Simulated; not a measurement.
# Simulated STM of Ni(110) with every second atom of each close-packed row removed, part 2 of 3

Aim: Tersoff-Hamann images and vacuum spectra of Ni(110) with every second atom of each close-packed row removed.

Plane-wave DFT, PBE, built-in PAW (the session's first sound run).

So far, work function, upper face (eV): step 2 (relaxing the slab) 4.35.

## (3) Images and spectra

This step: plane-wave DFT, PBE, built-in PAW; Tersoff-Hamann images.

In the Tersoff-Hamann model the current follows the density of the states between the Fermi level and the bias, at the tip's place. That density is a faint tail, so the mesh is dense, empty bands are added and converged tightly, and narrow windows give the spectrum.

Input file input.yaml:

```yaml
crystal:
  lattice:
    - [3.52, 0.0, 0.0]
    - [0.0, 4.9780317396, 0.0]
    - [0.0, 0.0, 21.9780317396]
  atoms:
    - { symbol: Ni, position: [0.0, 0.0, 0.3867498282], spin: 0.7 }
    - { symbol: Ni, position: [0.0, 0.5, 0.3867498282], spin: 0.7 }
    - { symbol: Ni, position: [0.5, 0.25, 0.4433749141], spin: 0.7 }
    - { symbol: Ni, position: [0.5, 0.75, 0.4433749141], spin: 0.7 }
    - { symbol: Ni, position: [0.0, 0.0, 0.4985661848], spin: 0.7 }
    - { symbol: Ni, position: [0.0, 0.5, 0.5008827101], spin: 0.7 }
    - { symbol: Ni, position: [0.5, 0.2521855626, 0.5559737265], spin: 0.7 }
    - { symbol: Ni, position: [0.5, 0.7478144374, 0.5559737265], spin: 0.7 }
    - { symbol: Ni, position: [0.0, 0.0, 0.6053194095], spin: 0.7 }
magnetization:
  spin_polarized: true
kpoints:
  mp_grid: { grid: [18, 12, 1] }
hamiltonian:
  xc: pbe
scf:
  occupations: { method: fermi_dirac, width: 0.05 }
  convergence: { dr2_threshold: 1.0e-09 }
  n_extra_bands: 20
efield:
  axis: 3
  dipole_correction: true
  ramp_position: 0.97
  ramp_width: 0.06
output:
  band_densities:
    - { e_range: [-0.05, 0] }
    - { e_range: [-0.4, 0] }
    - { e_range: [-1.2, 0] }
    - { e_range: [0, 0.05] }
    - { e_range: [0, 0.4] }
    - { e_range: [0, 1.2] }
    - { e_range: [-2.0, -1.8] }
    - { e_range: [-1.8, -1.6] }
    - { e_range: [-1.6, -1.4] }
    - { e_range: [-1.4, -1.2] }
    - { e_range: [-1.2, -1.0] }
    - { e_range: [-1.0, -0.8] }
    - { e_range: [-0.8, -0.6] }
    - { e_range: [-0.6, -0.4] }
    - { e_range: [-0.4, -0.2] }
    - { e_range: [-0.2, 0.0] }
    - { e_range: [0.0, 0.2] }
    - { e_range: [0.2, 0.4] }
    - { e_range: [0.4, 0.6] }
    - { e_range: [0.6, 0.8] }
    - { e_range: [0.8, 1.0] }
    - { e_range: [1.0, 1.2] }
    - { e_range: [1.2, 1.4] }
    - { e_range: [1.4, 1.6] }
    - { e_range: [1.6, 1.8] }
    - { e_range: [1.8, 2.0] }
  band_residual_tolerance: 0.0001
  dos: { projected: true, e_range: [-5, 4] }
  write_potential: true
  write_density: true
  volumetric_format: npy
```

Launch:

```bash
> dft run input.yaml --threads 4 --pin off --max-ram 6144MiB --backend cpu --events-out ev --progress --plain --runs-dir out
```

Numbers of over 12 decimals in the logs are rounded to 6 here.

What it wrote:

```text
[...]
Crystal: 9 atoms, lattice volume = 385.114 Å³
Basis set: ecut = 420 eV, 7531 PW (Γ)
Bands: 101, of which v1, the nominal top of the filled ones, is band 81 counted from 1 (80 counted from 0)
Symmetry: 4 space group operations
k-points: 70 of 216
[...]
Starting moments: Σ|m| = 6.3 μB on 9 of 9 sites
[...]
SCF iter   1: F=—  HF=-52543.240966 eV  |F-HF|=—  |Δ(HF+E_count)|=         —  Δρ=2.90e-2 (↑2.68e-2 ↓2.90e-2)  dr2=1.00e1  dr2_m=2.19e0  M=7.983 μB ∫|m|=8.342 μB  β_m=1.00  ethr=3.10e-3  p=0.000 e·Å  D=4.17e-7 V/Å  ΔV_dip=-0.00 eV  dr2_dipole=4.07e-3  V_vac-E_F(+/−)=6.93/6.93 eV  ⟨swp⟩=10.6  Hψ=73090  notcnv=0  defer=410
[...]
SCF iter  20: F=-52551.962944 eV  HF=-52551.962944 eV  |F-HF|=6.40e-10  |Δ(HF+E_count)|=    0.00e0  Δρ=9.94e-8 (↑3.35e-8 ↓9.94e-8)  dr2=5.15e-11  dr2_m=9.86e-12  M=6.520 μB ∫|m|=7.361 μB  ethr=1.00e-12  p=0.014 e·Å  D=6.48e-3 V/Å  ΔV_dip=-0.14 eV  dr2_dipole=8.66e-13  V_vac-E_F(+/−)=4.36/4.51 eV  ⟨swp⟩=16.0  Hψ=57498  notcnv=0
SCF 1 converged in 20 iterations: F = -52551.962944 eV  dr2 = 5.15e-11
[...]
SCF converged after 20 iterations
Magnetization: 6.5203 μB (84.2602 up, 77.7398 down)
Absolute magnetization: 7.3676 μB (∫|ρ↑−ρ↓|, with the PAW one-centre terms)
[...]
Per-site moments (μB) at R_I (Å): [(0.775474, 1.013720), (0.822199, 1.026719), (0.706204, 1.020282), (0.706204, 1.020282), (0.743504, 0.967818), (0.733978, 1.017585), (0.739047, 0.997686), (0.739047, 0.997686), (0.838476, 0.967818)]
Free energy (F): -52551.962944 eV
[...]
Internal energy: -52551.805184 eV  (E = F + TS)
E sigma→0 (E₀):  -52551.884064 eV
Entropy (-TS):   -0.157760 eV (-17.529 meV/atom)
Fermi energy:    1.354577 eV
Dipole field:    D = 0.006477 V/Å  (p = 0.013786 e·Å, saw-weighted, corrected)
Work function:   Φ+ = 4.3640 eV   Φ− = 4.5063 eV
[...]
--- Band table (eV; the first three rows and the last of 140) ---
  k-point 0 ↑: bands = [... 77 lower, 0.6313, 0.7239, 0.7339, 0.7459, 0.7622, 0.9117, 0.9868, 2.5304, ... 16 higher]
  k-point 1 ↑: bands = [... 77 lower, 0.6237, 0.6989, 0.7276, 0.7326, 0.7592, 0.9298, 0.9767, 1.8664, ... 16 higher]
  k-point 2 ↑: bands = [... 77 lower, 0.6404, 0.6462, 0.6917, 0.7050, 0.7618, 0.9596, 0.9749, 1.3315, ... 16 higher]
  k-point 69 ↓: bands = [... 77 lower, 1.2328, 1.3023, 1.3032, 1.5601, 1.7840, 1.8477, 1.9333, 1.9882, ... 16 higher]
--- Band densities, each state counted as filled ---
  window                                       electrons  max residual (eV)  cut levels
  e_range: [-0.05, 0]                0.134259 + 0.912037             1.5e-6           0
  e_range: [-0.4, 0]                 0.847222 + 6.365741             1.6e-6           0
  e_range: [-1.2, 0]               13.912037 + 16.504630             2.6e-6           0
  e_range: [0, 0.05]                 0.055556 + 0.972222             1.9e-6           0
  e_range: [0, 0.4]                  0.606481 + 5.569444             6.3e-6           0
  e_range: [0, 1.2]                  1.671296 + 7.634259             5.0e-5           0
  e_range: [-2, -1.8]                2.171296 + 2.041667             2.4e-6           0
  e_range: [-1.8, -1.6]              2.222222 + 2.254630             2.4e-6           0
  e_range: [-1.6, -1.4]              2.810185 + 2.824074             2.4e-6           0
  e_range: [-1.4, -1.2]              2.902778 + 2.564815             2.1e-6           0
  e_range: [-1.2, -1]                3.148148 + 2.379630             2.6e-6           0
  e_range: [-1, -0.8]                4.319444 + 2.337963             1.9e-6           0
  e_range: [-0.8, -0.6]              4.282407 + 2.245370             1.9e-6           0
  e_range: [-0.6, -0.4]              1.314815 + 3.175926             1.7e-6           0
  e_range: [-0.4, -0.2]              0.472222 + 2.810185             1.6e-6           0
  e_range: [-0.2, 0]                 0.375000 + 3.555556             1.5e-6           0
  e_range: [0, 0.2]                  0.324074 + 3.134259             6.1e-6           0
  e_range: [0.2, 0.4]                0.282407 + 2.435185             6.3e-6           0
  e_range: [0.4, 0.6]                0.296296 + 0.930556             5.0e-5           0
  e_range: [0.6, 0.8]                0.319444 + 0.444444             4.8e-5           0
  e_range: [0.8, 1]                  0.189815 + 0.314815             3.3e-5           0
  e_range: [1, 1.2]                  0.259259 + 0.375000             4.9e-5           0
  e_range: [1.2, 1.4]                0.347222 + 0.351852             4.2e-5           0
  e_range: [1.4, 1.6]                0.199074 + 0.254630             3.1e-5           0
  e_range: [1.6, 1.8]                0.416667 + 0.365741             3.5e-5           0
  e_range: [1.8, 2]                  0.314815 + 0.268519             3.3e-5           0
```

The job ended after 7.3 min (4 threads of Arm Neoverse V1, shared host; peak memory 5 GiB; 29 min of CPU time).

The column dr2 measures how far the density is from self-consistency, as an energy; F and HF (Harris–Foulkes) agree once it is small.

Numbers from this step:

* energy at zero smearing: -52551.8841 eV
* total moment: 6.520 μB
* work function, upper face: 4.364 eV
* work function, lower face: 4.506 eV
* dipole along the normal: 0.01379 e·Å
* decay constant at -0.05 V: 1.124 Å⁻¹
* decay constant at -0.4 V: 1.139 Å⁻¹
* decay constant at -1.2 V: 1.173 Å⁻¹
* decay constant at +0.05 V: 1.098 Å⁻¹
* decay constant at +0.4 V: 1.084 Å⁻¹
* decay constant at +1.2 V: 1.084 Å⁻¹
* step between the vacuum levels: -0.1423 eV

Tip height over the top atom over a1 and a2. Constant current at the density 1.128e-04 e/Å^3, sample bias +0.4 V, tip polarisation 0.4 along the up spin.

Ten even steps from '0' (2.48 Å) to '9' (3.28 Å):
```
999999998888888889999999
999998888887778888889999
888888777777777777788888
777777666666666666677777
666555555544444555555566
444444333333333333344444
222222221111111112222222
111110000000000000001111
000000000000000000000000
111110000000000000001111
222222221111111112222222
444444333333333333344444
666555555544444555555566
777777666666666666677777
888888777777777777788888
999998888887778888889999
999999998888888889999999
999999998888888889999999
```
Columns: a1 from 0 to 0.958; rows upwards: a2 from 0 to 0.944.

Tip height over the top atom over a1 and a2. Constant current at the density 1.500e-06 e/Å^3, sample bias +0.4 V.

Ten even steps from '0' (4.82 Å) to '9' (5.13 Å):
```
999999999999999999999999
999998888888888888889999
888887777777777777778888
666666666666666666666666
555555444444444444455555
333333333322222333333333
222211111111111111111222
000000000000000000000000
000000000000000000000000
000000000000000000000000
222211111111111111111222
333333333322222333333333
555555444444444444455555
666666666666666666666666
888887777777777777778888
999998888888888888889999
999999999999999999999999
999999999999999999999999
```
Columns: a1 from 0 to 0.958; rows upwards: a2 from 0 to 0.944.

Tip height over the top atom over a1 and a2. Constant current at the density 2.762e-04 e/Å^3, sample bias +1.2 V, tip polarisation 0.4 along the up spin.

Ten even steps from '0' (2.56 Å) to '9' (3.25 Å):
```
999999998888888889999999
999998888888888888889999
888888777777777777788888
777766666666666666666777
555555555444444455555555
333333333333333333333333
222211111111111111111222
000000000000000000000000
000000000000000000000000
000000000000000000000000
222211111111111111111222
333333333333333333333333
555555555444444455555555
777766666666666666666777
888888777777777777788888
999998888888888888889999
999999998888888889999999
999999999888888899999999
```
Columns: a1 from 0 to 0.958; rows upwards: a2 from 0 to 0.944.

Tip height over the top atom over a1 and a2. Constant current at the density 3.446e-06 e/Å^3, sample bias +1.2 V, tip polarisation 0.4 along the up spin.

Values in Å, 12 rows by 16 columns, each cell a mean:
```
5.12 5.12 5.12 5.12 5.12 5.11 5.11 5.11 5.11 5.11 5.11 5.12 5.12 5.12 5.12 5.12
5.09 5.09 5.09 5.08 5.08 5.08 5.08 5.08 5.07 5.08 5.08 5.08 5.08 5.08 5.09 5.09
5.01 5.01 5.01 5.01 5.01 5.00 5.00 5.00 5.00 5.00 5.00 5.00 5.01 5.01 5.01 5.01
4.93 4.93 4.93 4.93 4.93 4.93 4.93 4.93 4.93 4.93 4.93 4.93 4.93 4.93 4.93 4.93
4.84 4.84 4.84 4.84 4.84 4.84 4.84 4.84 4.84 4.84 4.84 4.84 4.84 4.84 4.84 4.84
4.81 4.81 4.81 4.81 4.81 4.81 4.81 4.81 4.81 4.81 4.81 4.81 4.81 4.81 4.81 4.81
4.83 4.83 4.83 4.83 4.83 4.83 4.83 4.83 4.83 4.83 4.83 4.83 4.83 4.83 4.83 4.83
4.90 4.90 4.89 4.89 4.89 4.89 4.89 4.89 4.89 4.89 4.89 4.89 4.89 4.89 4.89 4.90
4.99 4.99 4.99 4.99 4.99 4.99 4.98 4.98 4.98 4.98 4.98 4.99 4.99 4.99 4.99 4.99
5.06 5.06 5.06 5.06 5.05 5.05 5.05 5.05 5.05 5.05 5.05 5.05 5.06 5.06 5.06 5.06
5.12 5.12 5.11 5.11 5.11 5.11 5.11 5.10 5.10 5.10 5.11 5.11 5.11 5.11 5.11 5.12
5.13 5.13 5.13 5.13 5.13 5.13 5.12 5.12 5.12 5.12 5.12 5.13 5.13 5.13 5.13 5.13
```
Columns: a1 from 0 to 0.958; rows upwards: a2 from 0 to 0.944.

Density over a1 and a2. Constant height 5 Å over the top atom, sample bias -0.05 V.

Ten even steps from '_' (0.56 × 1e-7 e/Å³) to '@' (1.10 × 1e-7 e/Å³):
```
@@@@@@@@@@@@@@%%%%%%%%%%%%%%%%%%%%%%@@@@@@@@@@@@
%%%%%%%%%%%%%%%%##################%%%%%%%%%%%%%%
############**************************##########
**++++++++++++++++++==========++++++++++++++++++
============--------------------------==========
::::::::::::::::::::::::::::::::::::::::::::::::
....................__________..................
________________________________________________
________________________________________________
________________________________________________
....................__________..................
::::::::::::::::::::::::::::::::::::::::::::::::
============--------------------------==========
**++++++++++++++++++==========++++++++++++++++++
############**************************##########
%%%%%%%%%%%%%%%%##################%%%%%%%%%%%%%%
@@@@@@@@@@@@@@%%%%%%%%%%%%%%%%%%%%%%@@@@@@@@@@@@
@@@@@@@@@@@@@@@@%%%%%%%%%%%%%%%%%%@@@@@@@@@@@@@@
```
Columns: a1 from 0 to 0.958; rows upwards: a2 from 0 to 0.944.

Local density of states 4 A over the top atom against energy, zero at the Fermi level; values in e/(Å³ eV):

| energy (eV) | mean over the cell | over Ni (atom 9) |
| --- | --- | --- |
| -1.90 | 1.4e-6 | 1.9e-6 |
| -1.70 | 3.8e-6 | 4.3e-6 |
| -1.50 | 4.2e-6 | 4.7e-6 |
| -1.30 | 5.5e-6 | 7.8e-6 |
| -1.10 | 8.2e-6 | 1.1e-5 |
| -0.90 | 8.9e-6 | 1.3e-5 |
| -0.70 | 7.7e-6 | 1.4e-5 |
| -0.50 | 1.6e-5 | 2.2e-5 |
| -0.30 | 3.2e-5 | 4.8e-5 |
| -0.10 | 1.8e-5 | 2.7e-5 |
| -0.03 | 1.6e-5 | 2.4e-5 |
| 0.03 | 2.5e-5 | 3.6e-5 |
| 0.10 | 1.9e-5 | 2.8e-5 |
| 0.30 | 4.8e-5 | 7.6e-5 |
| 0.50 | 3.9e-5 | 6.0e-5 |
| 0.70 | 2.4e-5 | 3.7e-5 |
| 0.90 | 2.6e-5 | 4.2e-5 |
| 1.10 | 2.2e-5 | 3.1e-5 |
| 1.30 | 1.8e-5 | 2.3e-5 |
| 1.50 | 2.1e-5 | 3.5e-5 |
| 1.70 | 1.9e-4 | 2.5e-4 |
| 1.90 | 2.3e-4 | 3.0e-4 |

Table of spin polarisation of the vacuum states at 4 A by energy, zero at the Fermi level:

| energy (eV) | mean over the cell | over Ni (atom 9) |
| --- | --- | --- |
| -1.90 | 0.421 | 0.593 |
| -1.70 | 0.134 | 0.196 |
| -1.50 | 0.225 | 0.433 |
| -1.30 | 0.324 | 0.464 |
| -1.10 | 0.203 | 0.321 |
| -0.90 | 0.0851 | 0.158 |
| -0.70 | 0.233 | 0.508 |
| -0.50 | 0.107 | 0.171 |
| -0.30 | 0.301 | 0.291 |
| -0.10 | 0.0707 | 0.0859 |
| -0.03 | 0.490 | 0.467 |
| 0.03 | 0.795 | 0.817 |
| 0.10 | 0.674 | 0.711 |
| 0.30 | -0.392 | -0.321 |
| 0.50 | -0.472 | -0.455 |
| 0.70 | -0.436 | -0.478 |
| 0.90 | -0.461 | -0.472 |
| 1.10 | -0.0922 | -0.199 |
| 1.30 | -0.312 | -0.275 |
| 1.50 | -0.0512 | 0.0273 |
| 1.70 | 0.879 | 0.856 |
| 1.90 | 0.207 | 0.248 |

States from -1.2 to 0 eV. The planar mean of the window's density by height over the top atom:

| height over the top atom (Å) | planar mean of the window's density (e/Å³) |
| --- | --- |
| 1.50 | 0.00599 |
| 1.75 | 0.00336 |
| 2.00 | 0.00187 |
| 2.25 | 0.00105 |
| 2.50 | 5.9e-4 |
| 2.75 | 3.3e-4 |
| 3.00 | 1.9e-4 |
| 3.25 | 1.0e-4 |
| 3.50 | 5.8e-5 |
| 3.75 | 3.3e-5 |
| 4.00 | 1.8e-5 |
| 4.25 | 1.0e-5 |
| 4.50 | 5.6e-6 |
| 4.75 | 3.1e-6 |
| 5.00 | 1.7e-6 |
| 5.25 | 9.5e-7 |
| 5.50 | 5.3e-7 |
| 5.75 | 2.9e-7 |
| 6.00 | 1.6e-7 |
| 6.25 | 9.0e-8 |
| 6.50 | 5.0e-8 |
| 6.75 | 2.8e-8 |
| 7.00 | 1.6e-8 |

Projected DOS per atom over height of the atomic layer and energy from the Fermi level. Layers: Ni2 Ni2 Ni2 Ni2 Ni from below.

Ten even steps from '0' (0.11 states/eV) to '9' (4.39 states/eV), each cell a mean:
```
00000
00000
00000
00000
00000
00000
00000
00000
11112
53344
53347
87778
85569
75566
55455
45454
34443
24431
13421
02310
01100
00000
```
Columns: height of the atomic layer (Å) from 8.5 to 13.3 (not evenly spaced); rows upwards: energy from the Fermi level (eV) from -4.97 to 3.92.

Spin density in the cb plane at fractional x = 0.000, with atoms of Ni within 0.2 Å of it.

Values in e/Å³, 7 rows by 16 columns, each cell a mean:
```
0.0 0.0 0.0 0.0 0.0 0.0 0.5 0.0 0.4 0.1 0.1 0.4 0.0 0.0 0.0 0.0
0.0 0.0 0.0 0.0 0.0 0.0 0.0 0.0 0.0 0.0 0.0 0.0 0.0 0.0 0.0 0.0
0.0 0.0 0.0 0.0 0.0 0.0 0.2 0.0 0.2 0.1 0.0 0.0 0.0 0.0 0.0 0.0
0.0 0.0 0.0 0.0 0.0 0.1 1.3 0.0 0.8 0.5 0.0 0.0 0.0 0.0 0.0 0.0
0.0 0.0 0.0 0.0 0.0 0.0 0.1 0.0 0.0 0.0 0.0 0.0 0.0 0.0 0.0 0.0
0.0 0.0 0.0 0.0 0.0 0.0 0.0 0.0 0.0 0.0 0.0 0.0 0.0 0.0 0.0 0.0
0.0 0.0 0.0 0.0 0.0 0.1 1.0 0.0 0.8 0.3 0.2 0.9 0.0 0.0 0.0 0.0
```
Columns run along c (16.0 Å, from fractional 0.10 to 0.83 of the cell), rows up along b (5.0 Å). Atoms in or near the plane, at fractional coordinates: Ni at (0.39, 0.00), Ni at (0.39, 0.50), Ni at (0.50, 0.00), Ni at (0.50, 0.50), Ni at (0.61, 0.00).

Band density in the cb plane at fractional x = 0.000, with atoms of Ni within 0.2 Å of it.

Ten steps, logarithmic in the rise over the least value, from '0' (0.00 Å⁻³) to '9' (0.38 Å⁻³), each cell a mean:
```
00000000000000015762002575101477310000000000
00000000000000002321001232000244200000000000
00000000000000000100000000000011000000000000
00000000000000000100000010000000000000000000
00000000000000122431001343100000000000000000
00000000000001247874103787410000000000000000
00000000000001258995104898520000000000000000
00000000000000134653002464210000000000000000
00000000000000011210000121000000000000000000
00000000000000000000000000000000000000000000
00000000000000001210000111000122100000000000
00000000000000013541001453100365210000000000
00000000000000026972002786101698410000000000
```
Columns run along c (16.0 Å, from fractional 0.10 to 0.83 of the cell), rows up along b (5.0 Å). Atoms in or near the plane, at fractional coordinates: Ni at (0.39, 0.00), Ni at (0.39, 0.50), Ni at (0.50, 0.00), Ni at (0.50, 0.50), Ni at (0.61, 0.00).

Band density in the cb plane at fractional x = 0.000, with atoms of Ni within 0.2 Å of it.

Ten steps, logarithmic in the rise over the least value, from '0' (0.0 Å⁻³) to '9' (2.6 Å⁻³), each cell a mean:
```
00000000000000136873102675102688420000000000
00000000000000013331001232001354310000000000
00000000000000000000000000000112100000000000
00000000000000000000000000000000000000000000
00000000000000012331001232100000000000000000
00000000000000136873002676310000000000000000
00000000000000137984103687310000000000000000
00000000000000124552001454200000000000000000
00000000000000011110000111000000000000000000
00000000000000000000000000000011100000000000
00000000000000011110000111000233210000000000
00000000000000124552002454101476410000000000
00000000000000137984102786102699521000000000
```
Columns run along c (16.0 Å, from fractional 0.10 to 0.83 of the cell), rows up along b (5.0 Å). Atoms in or near the plane, at fractional coordinates: Ni at (0.39, 0.00), Ni at (0.39, 0.50), Ni at (0.50, 0.00), Ni at (0.50, 0.50), Ni at (0.61, 0.00).

By hand: a state at energy E under a flat barrier decays with κ = 0.512 √(barrier in eV) Å⁻¹. For the window at +0.05 V the mean barrier is 4.36 − (+0.03) = 4.34 eV, so κ = 1.07 Å⁻¹ for states at the zone centre; the fit gives 1.10 Å⁻¹. It is larger, as for states with momentum along the surface, which decay faster.

Over the biases and setpoints the corrugation runs from 0.24 to 0.80 Å.

(Continued in part 3 of 3.)

[Logs are printed without paths, hosts, clocks, repeated set-up lines and the standing remarks that a program may print on its own settings, such as how far it seeks lower states.]

[Hosts, paths, dates, database ids (printed as entryN), source tags and the programs' standing remarks are cut or masked in the printed files.]
